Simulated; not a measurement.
# Calculated records

```xyz
3
Lattice="4.691 0.000 0.000 -2.346 4.063 0.000 0.000 0.000 2.699" Properties=species:S:1:pos:R:3 pbc="T T T" subject="SiSnW in the AlB2 type: lattice stability ahead of a resistivity run" method="DFT PBEsol, scalar-relativistic, plane waves, PAW; PAW set soft_1" program="unnamed code" settings_of_one_run="cutoff 420 eV, 6×6×9 k-mesh, Methfessel-Paxton occupations, smearing width 0.2 eV, 3×3×3 q-mesh, PAW set soft 1" cost="7 runs, 6.3 min in all on 4 threads of Arm Neoverse V1, shared host (the runs of this entry)" notes="The structure was built from a prototype and need not be the compound’s stable phase. The program’s warnings: phonon interpolation lacks quadrupole term and vibrations at or below zero. No spin–orbit coupling, which matters for W. The structure is a hand-built model. The structure was built by hand as an ordered model, and its stability against other phases was not tested." phonon_run_of_the_rows_without_a_label_of_their_own="PBEsol, q 3×3×3, k 6×6×9" softest_mode_on_the_q_mesh="-160 cm⁻¹ at q = (0, 0, 0)" highest_frequency_solved_or_plainly_interpolated="300 cm⁻¹"
W     0.000    0.000    0.000
Si    0.000    2.709    1.349
Sn    2.346    1.354    1.349
```

[Logs are printed without paths, hosts, clocks, repeated set-up lines and the standing remarks that a program may print on its own settings, such as how far it seeks lower states.]

[Hosts, paths, dates, database ids (printed as entryN), source tags and the programs' standing remarks are cut or masked in the printed files.]
